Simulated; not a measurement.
## WSeS monolayer, Janus: modes against biaxial strain in the plane of the sheet

Aim: how do the optical modes of WSeS monolayer, Janus shift and split under this strain?

Calculated with an electronic-structure code; DFT PBEsol, scalar-relativistic, plane waves, PAW; PAW set soft_1.

## Step 1: The starting structure

The cell holds 3 atoms: 1 W, 1 S and 1 Se. Its edges and angles: a = 3.300 Å, b = 3.300 Å, c = 30.400 Å, α = 90.0°, β = 90.0°, γ = 120.0°. Vacuum lies along c. The height across the vacuum is the one that the program set for its solve, not the one typed.

## Step 2: A rough relaxation first

A rough relaxation comes first, because large forces or stress need no tight tolerances yet. The program lengthens the typed cell of 20.0 Å along the normal to 30.4 Å, as its cut-off of the electrostatics needs, and moves no atom.

Contents of input.yaml:

```yaml
crystal:
  lattice:
    - [3.3, 0.0, 0.0]
    - [-1.65, 2.85788, 0.0]
    - [0.0, 0.0, 20.0]
  atoms:
    - { symbol: W, position: [0.333333, 0.666667, 0.5] }
    - { symbol: S, position: [0.666667, 0.333333, 0.58] }
    - { symbol: Se, position: [0.666667, 0.333333, 0.415] }
  periodic: [true, true, false]
kpoints:
  mp_grid: { grid: [9, 9, 1] }
hamiltonian:
  xc: pbesol
  pseudopotentials: { kind: paw, paw: { folder: soft_1 }, xc_functional: pbe }
scf:
  occupations: { method: gaussian, width: 0.1 }
output:
  forces: true
  stress: true
  eigenvalues: true
relax:
  adjacent_minimum: "off"
  f_tol: 0.05
  max_steps: 80
  cell: { stress_2d_tol: 0.02 }
```

Run with:

```console
$ dft run input.yaml --threads 4 --pin off --max-ram 16384MiB --backend cpu --events-out ev --progress --plain --runs-dir out
```

Numbers of over 12 decimals in the logs are rounded to 6 here.

The program printed:

```text
[...]
F+E_penalty+E_count = -16568.88693946 eV   max|allowed force component| = 2.760e-3 eV/Å   (the final SCF, on the basis selected at the relaxed cell)
  cell:  # Å, volume = 270.7658 Å³
    - [3.206969, 0, 0]
    - [-1.603485, 2.777317, 0]
    - [0, 0, 30.4]
  atoms:
    - { symbol: W, position: [0.333333, 0.666667, 0.329747] }
    - { symbol: S, position: [0.666667, 0.333333, 0.380183] }
    - { symbol: Se, position: [0.666667, 0.333333, 0.273622] }
[key lines of the parts left out:]
SCF converged after 9 iterations
Free energy (F): -16568.886939 eV
Fermi energy:    -4.545493 eV
P = ½ c Tr σ = 0.0052 N/m
```

Run time: 19 s. Hardware: 4 threads of Arm Neoverse V1, shared host; peak memory 0.59 GiB.

The steps of the relaxation:

```csv
step,energy less that of the first step (eV),largest force component (eV/Å),volume (Å³)
1,0.0000,1.5699,286.70
2,-0.1123,1.1691,268.55
3,-0.1613,0.2537,268.88
4,-0.1648,0.0266,271.61
5,-0.1651,0.0024,270.77
6*,-0.1643,0.0028,270.77
```

Relaxation steps marked * repeat the geometry before them on a plane-wave basis chosen anew for their cell, so energy and pressure can jump there.

Forces are held to the 6 operations that the run works with; a distortion that breaks them can't arise in this run.

```csv
cell as run,before,after,change
a (Å),3.300,3.207,-2.8 %
b (Å),3.300,3.207,-2.8 %
```

The atoms that moved most (Å, along periodic axes as changes of fractional coordinates times the final cell, across vacuum about the mean position):

```csv
atom,dx,dy,dz,length
S2,0.000,0.000,-0.042,0.042
W1,0.000,0.000,0.024,0.024
Se3,0.000,0.000,0.018,0.018
```

The relaxed structure:

```xyz
3
Lattice="3.2070 0.0000 0.0000 -1.6035 2.7773 0.0000 0.0000 0.0000 30.4000" Properties=species:S:1:pos:R:3
W     0.0000    1.8515   10.0243
S     1.6035    0.9258   11.5576
Se    1.6035    0.9258    8.3181
```

This step gave:

```
gap on the k-mesh : 1.832 eV
area per atom     : 2.969 Å²
```

The relaxation ends with a largest force component of 0.0028 eV/Å.

## Step 3: Bringing the structure to rest

The cell and atoms are relaxed, since residual forces and stress would shift the frequencies.

Contents of input.yaml:

```yaml
crystal:
  lattice:
    - [3.206969325, 0.0, 0.0]
    - [-1.6034846625, 2.7773169046, 0.0]
    - [0.0, 0.0, 30.4]
  atoms:
    - { symbol: W, position: [0.3333333333, 0.6666666667, 0.3297472345] }
    - { symbol: S, position: [0.6666666667, 0.3333333333, 0.3801834669] }
    - { symbol: Se, position: [0.6666666667, 0.3333333333, 0.2736219301] }
  periodic: [true, true, false]
kpoints:
  mp_grid: { grid: [12, 12, 1] }
hamiltonian:
  xc: pbesol
  pseudopotentials: { kind: paw, paw: { folder: soft_1 }, xc_functional: pbe }
scf:
  occupations: { method: gaussian, width: 0.02 }
output:
  forces: true
  stress: true
  eigenvalues: true
  write_density: true
  write_potential: true
  elf: true
  volumetric_format: npy
relax:
  adjacent_minimum: "off"
  f_tol: 0.005
  max_steps: 80
  cell: { stress_2d_tol: 0.02 }
```

The program printed:

```text
[...]
Crystal: 3 atoms, lattice volume = 270.766 Å³
Basis set: ecut = 420 eV, 5357 PW (Γ), exchange–correlation on 48×48×432 points (8 copies of the dense FFT grid, shifted against one another)
Bands: 22, of which v1, the nominal top of the filled ones, is band 18 counted from 1 (17 counted from 0)
Symmetry: 6 space group operations
[...]
k-points: 19 of 144 (time reversal used)
[...]
SCF iter   1: F=—  HF=-16569.301985 eV  |F-HF|=—  |Δ(HF+E_count)|=         —  Δρ=1.80e-2  dr2=1.51e0  ethr=3.10e-3  ⟨swp⟩=18.2  Hψ=3854  notcnv=0
[...]
SCF iter  11: F=-16568.887066 eV  HF=-16568.887066 eV  |F-HF|=4.06e-9  |Δ(HF+E_count)|=   1.60e-8  Δρ=1.43e-6  dr2=9.48e-9  ethr=2.78e-10  ⟨swp⟩=19.4  Hψ=4550  notcnv=0
SCF 1 converged in 11 iterations: F = -16568.887066 eV  dr2 = 9.48e-9
[...]
relax step   1: F+E_penalty+E_count = -16568.88706590 eV  Δ(F+E_penalty+E_count) = +0.000e0 eV  max|allowed force component| = 2.559e-3 eV/Å  Δτ_max = 0.0000 Å  P = +0.006 N/m  Ω = 270.766 Å³  fix = [c, alpha, beta]  reactions: c +0.000 N/m  (11 SCF iters, dr2 threshold 1.00e-7 eV, accepted)
[...]
SCF iter   1: F=—  HF=-16568.887063 eV  |F-HF|=—  |Δ(HF+E_count)|=         —  Δρ=2.68e-6  dr2=3.15e-8  ethr=4.85e-7  ⟨swp⟩=5.9  Hψ=5586  notcnv=0
eigensolver tolerance schedule: the retry pair's looser diagonalisation over-reported the residual by 5549.24 of it (diagonalisation noise at 6.61 of the residual, at the tolerance the schedule requests for it); recorded, not acted on — ethr = c·dr2/N_el stays at c = 1.0e-1
[...]
SCF iter   2: F=—  HF=-16568.887066 eV  |F-HF|=—  |Δ(HF+E_count)|=   2.67e-6  Δρ=1.64e-6  dr2=2.87e-8  ethr=8.74e-11  ⟨swp⟩=6.6  Hψ=1694  notcnv=0
[...]
SCF iter   8: F=-16568.887066 eV  HF=-16568.887066 eV  |F-HF|=7.28e-12  |Δ(HF+E_count)|=  7.28e-11  Δρ=1.37e-8  dr2=8.54e-13  ethr=1.00e-12  ⟨swp⟩=10.9  Hψ=3018  notcnv=0
SCF 2 converged in 8 iterations: F = -16568.887066 eV  dr2 = 8.54e-13
relax step   2: F+E_penalty+E_count = -16568.88706591 eV  Δ(F+E_penalty+E_count) = -6.628e-9 eV  max|allowed force component| = 2.557e-3 eV/Å  Δτ_max = 0.0000 Å  P = +0.006 N/m  Ω = 270.766 Å³  fix = [c, alpha, beta]  reactions: c +0.000 N/m  stress off target by 5.58e-3 N/m on what of the cell is left free  SCF on the basis re-selected at this cell (its energy is not comparable with the rows above)  (8 SCF iters)
basis re-selected at this cell: Δ(F+E_penalty+E_count) = -6.628e-9 eV, ΔP = +0.000 N/m vs the last step (what re-selecting the basis moved, of the pressure what is left beyond the Pulay correction that the steps carried, after the strain that the cell walked since its last selection, with what the two solves' SCF thresholds leave and, on support functions, any second-order correction that the steps lacked; it is no m [...]
SCF converged after 8 iterations
Free energy (F): -16568.887066 eV
[...]
Internal energy: -16568.887066 eV  (E = F + TS)
E sigma→0 (E₀):  -16568.887066 eV
Fermi energy:    -4.548443 eV
[...]
--- Forces (eV/Å), atoms counted from 1 ---
  atom   1  W      0.00000000    -0.00000000    -0.00212255
  atom   2  S      0.00000000     0.00000000     0.00255685
  atom   3  Se    -0.00000000     0.00000000    -0.00043447
  max |Σ_I F_I| component: 1.63e-7 eV/Å
--- 2D stress c σ (N/m, compression-positive) ---
        0.005579       0.000000       0.000000
        0.000000       0.005579       0.000000
        0.000000       0.000000       0.000000
  P = ½ c Tr σ = 0.0056 N/m
--- Band table (eV; the first three rows and the last of 19) ---
  k-point 0: bands = [... 14 lower, -7.7595, -6.6845, -6.6845, -5.5991, -2.4190, -2.4190, -2.1482, -2.1482]
  k-point 1: bands = [... 14 lower, -7.9166, -6.8435, -6.7034, -5.6330, -2.6192, -2.5365, -2.3484, -2.1467]
  k-point 2: bands = [... 14 lower, -7.9046, -7.1193, -6.8647, -5.8514, -3.2167, -2.6059, -2.6015, -1.7201]
  k-point 18: bands = [... 14 lower, -9.2679, -8.7821, -7.8101, -5.4614, -3.6295, -2.3692, -1.5465, 0.0043]
--- Relaxed structure (1 steps of the walk, 1 accepted, 1 SCFs on fresh bases) ---
[...]
cell:  # Å, volume = 270.7658 Å³
    - [3.206969, 0.0, 0.0]
    - [-1.603485, 2.777317, 0.0]
    - [0.0, 0.0, 30.4]
  atoms:
    - { symbol: W, position: [0.333333, 0.666667, 0.329747] }
    - { symbol: S, position: [0.666667, 0.333333, 0.380183] }
    - { symbol: Se, position: [0.666667, 0.333333, 0.2736219301] }
```

Run time: 11 s. Hardware: 4 threads; peak memory 0.61 GiB.

Little changed from the start: no atom moved by 0.005 Å and no cell edge by 0.1 %.

Numbers from this step:

- gap on the k-mesh: 1.826 eV

Electrostatic potential energy in the ac plane at fractional y = 0.333, with atoms of S and Se within 0.2 Å of it. With pseudopotentials it is smooth inside the atoms' cores, unlike the true potential.

Values in eV, 24 rows by 14 columns, each cell a mean:
```
  0   0   0   0   0   0   0   0   0   0   0   0   0   0
  0   0   0   0   0   0   0   0   0   0   0   0   0   0
  0   0   0   0   0   0   0   0   0   0   0   0   0   0
  0   0   0   0   0   0   0   0   0   0   0   0   0   0
  0   0   0   0   0   0   0   0   0   0   0   0   0   0
  0   0   0   0   0   0   0   0   0   0   0   0   0   0
  0   0   0   0   0   0   0   0   0   0   0   0   0   0
  0   0   0   0   0   0   0   0   0   0   0   0   0   0
  0   0   0   0   0   0   0   0   0   0   0   0   0   0
  0   0   0   0   0   0   0   0   0   0   0   0   0   0
  0   0   0   0   0   0   0   0   0   0   0   0   0   0
  0   0   0   0   0   0   0   0   0   0   0   0   0   0
  0   0   0   0   0   0   0   0   0   0   0   0   0   0
  0   0   0   0   0   0   0  -1  -1  -1  -1  -1  -1   0
 -5  -3  -2  -2  -3  -8 -16 -20 -22 -22 -22 -21 -19 -12
-11 -13 -14 -14 -12 -11 -12 -14 -15 -15 -15 -14 -13 -11
-11 -13 -15 -14 -12 -11 -11 -12 -13 -13 -13 -13 -12 -10
 -8  -4  -3  -3  -6 -13 -21 -19 -11  -7  -8 -15 -21 -17
 -1  -1  -1  -1  -1  -2  -2  -3  -4  -5  -5  -4  -3  -2
  0   0   0   0   0   0   0   0   0   0   0   0   0   0
  0   0   0   0   0   0   0   0   0   0   0   0   0   0
  0   0   0   0   0   0   0   0   0   0   0   0   0   0
  0   0   0   0   0   0   0   0   0   0   0   0   0   0
  0   0   0   0   0   0   0   0   0   0   0   0   0   0
```
Columns run along a (3.2 Å; values clipped at the 3rd and 97th percentile), rows up along c (30.4 Å). Atoms in or near the plane, at fractional coordinates: S at (0.67, 0.38), Se at (0.67, 0.27).

ELF in the ac plane at fractional y = 0.333, with atoms of S and Se within 0.2 Å of it. It is the smooth field of the valence electrons, not physical close to the nuclei.

Values, 24 rows by 14 columns, each cell a mean:
```
0.00 0.00 0.00 0.00 0.00 0.00 0.00 0.00 0.00 0.00 0.00 0.00 0.00 0.00
0.00 0.00 0.00 0.00 0.00 0.00 0.00 0.00 0.00 0.00 0.00 0.00 0.00 0.00
0.00 0.00 0.00 0.00 0.00 0.00 0.00 0.00 0.00 0.00 0.00 0.00 0.00 0.00
0.00 0.00 0.00 0.00 0.00 0.00 0.00 0.00 0.00 0.00 0.00 0.00 0.00 0.00
0.00 0.00 0.00 0.00 0.00 0.00 0.00 0.00 0.00 0.00 0.00 0.00 0.00 0.00
0.00 0.00 0.00 0.00 0.00 0.00 0.00 0.00 0.00 0.00 0.00 0.00 0.00 0.00
0.00 0.00 0.00 0.00 0.00 0.00 0.00 0.00 0.00 0.00 0.00 0.00 0.00 0.00
0.00 0.00 0.00 0.00 0.00 0.00 0.00 0.00 0.00 0.00 0.00 0.00 0.00 0.00
0.00 0.00 0.00 0.00 0.00 0.00 0.00 0.00 0.00 0.00 0.00 0.00 0.00 0.00
0.00 0.00 0.00 0.00 0.00 0.00 0.00 0.00 0.00 0.00 0.00 0.00 0.00 0.00
0.00 0.00 0.00 0.00 0.00 0.00 0.00 0.00 0.00 0.00 0.00 0.00 0.00 0.00
0.00 0.00 0.00 0.00 0.00 0.00 0.00 0.00 0.00 0.00 0.00 0.00 0.00 0.00
0.00 0.00 0.00 0.00 0.00 0.01 0.02 0.04 0.06 0.07 0.06 0.05 0.03 0.01
0.16 0.04 0.01 0.02 0.09 0.28 0.47 0.60 0.68 0.71 0.70 0.65 0.55 0.38
0.60 0.29 0.13 0.17 0.45 0.74 0.83 0.75 0.57 0.47 0.50 0.66 0.81 0.81
0.35 0.26 0.22 0.23 0.31 0.44 0.54 0.57 0.51 0.44 0.47 0.55 0.57 0.50
0.33 0.26 0.23 0.24 0.30 0.40 0.47 0.49 0.46 0.43 0.44 0.48 0.49 0.44
0.62 0.36 0.19 0.24 0.50 0.72 0.76 0.68 0.50 0.39 0.43 0.59 0.73 0.76
0.27 0.09 0.03 0.05 0.17 0.41 0.60 0.72 0.77 0.79 0.79 0.75 0.67 0.52
0.01 0.00 0.00 0.00 0.01 0.02 0.05 0.09 0.13 0.15 0.14 0.11 0.07 0.04
0.00 0.00 0.00 0.00 0.00 0.00 0.00 0.00 0.00 0.00 0.00 0.00 0.00 0.00
0.00 0.00 0.00 0.00 0.00 0.00 0.00 0.00 0.00 0.00 0.00 0.00 0.00 0.00
0.00 0.00 0.00 0.00 0.00 0.00 0.00 0.00 0.00 0.00 0.00 0.00 0.00 0.00
0.00 0.00 0.00 0.00 0.00 0.00 0.00 0.00 0.00 0.00 0.00 0.00 0.00 0.00
```
Columns run along a (3.2 Å), rows up along c (30.4 Å). Atoms in or near the plane, at fractional coordinates: S at (0.67, 0.38), Se at (0.67, 0.27).

Valence density in the ac plane at fractional y = 0.333, with atoms of S and Se within 0.2 Å of it. It is the smooth field of the valence electrons, not physical close to the nuclei.

Ten steps, logarithmic in the rise over the least value, from '_' (0 e/Å³) to '@' (23 e/Å³), each cell a mean:
```
__________________________________
__________________________________
__________________________________
__________________________________
__________________________________
__________________________________
__________________________________
__________________________________
__________________________________
__________________________________
__________________________________
__________________________________
__________________________________
__________________________________
....______....::------::--------::
::::::::::::::::::::::::::::::::::
::::::::::::::::::::--------::::::
............::::==**%%@@@@##++--::
__________________............____
__________________________________
__________________________________
__________________________________
__________________________________
__________________________________
```
Columns run along a (3.2 Å), rows up along c (30.4 Å). Atoms in or near the plane, at fractional coordinates: S at (0.67, 0.38), Se at (0.67, 0.27).

## Step 4: Tight relaxation

Phonons need small forces and stress, so the relaxation is finished with tight tolerances on 12×12×1 k points.

input.yaml: that of step 3 with these lines changed.

```diff
@@ -16,3 +16,3 @@
 scf:
-  occupations: { method: gaussian, width: 0.02 }
+  occupations: { method: fixed }
 output:
@@ -27,4 +27,4 @@
   adjacent_minimum: "off"
-  f_tol: 0.005
-  max_steps: 80
-  cell: { stress_2d_tol: 0.02 }
+  f_tol: 0.001
+  max_steps: 60
+  cell: { stress_2d_tol: 0.002 }
```

The program printed:

```text
[...]
Crystal: 3 atoms, lattice volume = 270.766 Å³
Basis set: ecut = 420 eV, 5357 PW (Γ), exchange–correlation on 48×48×432 points (8 copies of the dense FFT grid, shifted against one another)
Bands: 22, of which v1, the nominal top of the filled ones, is band 18 counted from 1 (17 counted from 0)
Symmetry: 6 space group operations
[...]
k-points: 19 of 144 (time reversal used)
[...]
--- Relaxed structure (2 steps of the walk, 2 accepted, 1 SCFs on fresh bases) ---
[...]
cell:  # Å, volume = 270.7704 Å³
    - [3.206996, 0, 0]
    - [-1.603498, 2.777340, 0]
    - [0, 0, 30.4]
  atoms:
    - { symbol: W, position: [0.333333, 0.666667, 0.329746] }
    - { symbol: S, position: [0.666667, 0.333333, 0.380188] }
    - { symbol: Se, position: [0.666667, 0.333333, 0.273619] }
[key lines of the parts left out:]
SCF converged after 10 iterations
Free energy (F): -16568.887066 eV
Fermi energy:    -5.461205 eV
P = ½ c Tr σ = -0.0008 N/m
```

Elapsed: 15 s, on 4 threads; peak memory 0.61 GiB; 59 s of CPU time.

Little changed from the start: no atom moved by 0.005 Å and no cell edge by 0.1 %.

Valence density in the ac plane at fractional y = 0.333, with atoms of S and Se within 0.2 Å of it. It is the smooth field of the valence electrons, not physical close to the nuclei.

Ten steps, logarithmic in the rise over the least value, from '0' (0 e/Å³) to '9' (23 e/Å³), each cell a mean:
```
00000000000000000
00000000000000000
00000000000000000
00000000000000000
00000000000000000
00000000000000000
00000000000000000
00000000000000000
00000000000000000
00000000000000000
00000000000000000
00000000000000000
00000000000000000
00000000000000000
11000112333233332
22222222222222222
22222222223333222
11111122468997532
00000000011111100
00000000000000000
00000000000000000
00000000000000000
00000000000000000
00000000000000000
```
Columns run along a (3.2 Å), rows up along c (30.4 Å). Atoms in or near the plane, at fractional coordinates: S at (0.67, 0.38), Se at (0.67, 0.27).

ELF in the ac plane at fractional y = 0.333, with atoms of S and Se within 0.2 Å of it. It is the smooth field of the valence electrons, not physical close to the nuclei.

Ten even steps from '0' (0.00) to '9' (0.84), each cell a mean:
```
00000000000000000
00000000000000000
00000000000000000
00000000000000000
00000000000000000
00000000000000000
00000000000000000
00000000000000000
00000000000000000
00000000000000000
00000000000000000
00000000000000000
00000000000000000
20000124678888764
74112589986556999
43222346665556665
43222345555555555
75213689875446898
31000246889999875
00000000011111100
00000000000000000
00000000000000000
00000000000000000
00000000000000000
```
Columns run along a (3.2 Å), rows up along c (30.4 Å). Atoms in or near the plane, at fractional coordinates: S at (0.67, 0.38), Se at (0.67, 0.27).

Electrostatic potential energy in the ac plane at fractional y = 0.333, with atoms of S and Se within 0.2 Å of it. With pseudopotentials it is smooth inside the atoms' cores, unlike the true potential.

Values in eV, 24 rows by 14 columns, each cell a mean:
```
  0   0   0   0   0   0   0   0   0   0   0   0   0   0
  0   0   0   0   0   0   0   0   0   0   0   0   0   0
  0   0   0   0   0   0   0   0   0   0   0   0   0   0
  0   0   0   0   0   0   0   0   0   0   0   0   0   0
  0   0   0   0   0   0   0   0   0   0   0   0   0   0
  0   0   0   0   0   0   0   0   0   0   0   0   0   0
  0   0   0   0   0   0   0   0   0   0   0   0   0   0
  0   0   0   0   0   0   0   0   0   0   0   0   0   0
  0   0   0   0   0   0   0   0   0   0   0   0   0   0
  0   0   0   0   0   0   0   0   0   0   0   0   0   0
  0   0   0   0   0   0   0   0   0   0   0   0   0   0
  0   0   0   0   0   0   0   0   0   0   0   0   0   0
  0   0   0   0   0   0   0   0   0   0   0   0   0   0
  0   0   0   0   0   0   0  -1  -1  -1  -1  -1  -1   0
 -5  -3  -2  -2  -3  -8 -16 -20 -22 -22 -22 -21 -19 -12
-11 -13 -14 -14 -12 -11 -12 -14 -15 -15 -15 -14 -13 -11
-11 -13 -15 -14 -12 -11 -11 -12 -13 -13 -13 -13 -12 -10
 -8  -4  -3  -3  -6 -13 -21 -19 -11  -7  -8 -15 -21 -17
 -1  -1  -1  -1  -1  -2  -2  -3  -4  -5  -5  -4  -3  -2
  0   0   0   0   0   0   0   0   0   0   0   0   0   0
  0   0   0   0   0   0   0   0   0   0   0   0   0   0
  0   0   0   0   0   0   0   0   0   0   0   0   0   0
  0   0   0   0   0   0   0   0   0   0   0   0   0   0
  0   0   0   0   0   0   0   0   0   0   0   0   0   0
```
Columns run along a (3.2 Å; values clipped at the 3rd and 97th percentile), rows up along c (30.4 Å). Atoms in or near the plane, at fractional coordinates: S at (0.67, 0.38), Se at (0.67, 0.27).

The largest force component left is 0.97 meV/Å, within the tolerances set.

(Continued in part 2 of 2.)

[Logs are printed without paths, hosts, clocks, repeated set-up lines and the standing remarks that a program may print on its own settings, such as how far it seeks lower states.]

[Hosts, paths, dates, database ids (printed as entryN), source tags and the programs' standing remarks are cut or masked in the printed files.]
